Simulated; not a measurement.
Some values are withheld and marked by numbers in brackets.

### NiO2 monolayer (1T): from the cell to its phonons

The cell holds 3 atoms: 1 Ni and 2 O. Cell: a = 2.756 Å, b = 2.756 Å, c = 28.308 Å, α = 90.0°, β = 90.0°, γ = 120.0°. Vacuum lies along c.

| Quantity | Value |
| --- | --- |
| method | DFT LDA, scalar-relativistic, plane waves, PAW |
| program | unnamed code |
| settings of one run | cutoff 420 eV, 12×12×1 k-mesh, 6×6×1 q-mesh, fixed occupations |
| cost | 5 runs, 6.2 min in all on 8 threads of Arm Neoverse V2, shared host (the runs of this entry) |
| notes | This run has no spin polarisation, although Ni can carry a moment. Values taken over the cell’s volume include its vacuum. The program’s warnings: phonon interpolation lacks quadrupole term and symmetry narrowed by fft grid. In a sheet or slab the interpolated bending branch near Γ is rough, since the rotational sum rule isn’t imposed. The starting cell was built on a prototype and not taken from a measurement. These are harmonic frequencies at zero temperature: anharmonic shifts, linewidths and thermal expansion are left out. |
| space group after relaxation (within 0.01 Å) | P-3m1 |
| area per atom | 2.19 Å² |
| gap on the k-mesh | 1.29 eV |
| highest optical mode at the zone centre (no LO-TO term) | 675 cm⁻¹ |
| lowest optical zone-centre mode | [1] |
| largest Born charge (third of the trace) | 2.48 e |
| lowest mode on the q mesh (acoustic modes at Γ apart) | 52.6 cm⁻¹ |
| highest frequency on the path or at a solved wavevector | 675 cm⁻¹ |
| zero-point energy per atom | 87.9 meV |
| heat capacity at 300 K | 16.3 J/(mol atoms K) |
| vibrational entropy at 300 K | 12.7 J/(mol atoms K) |
| imaginary modes on the 6×6×1 q mesh | none |

Q: Give the missing entries.

[1] lowest optical zone-centre mode (NiO2 monolayer (1T)): 514 cm⁻¹. Without the field, the optical modes at Γ span 514 to 675 cm⁻¹.

[Hosts, paths, dates, database ids (printed as entryN), source tags and the programs' standing remarks are cut or masked in the printed files.]
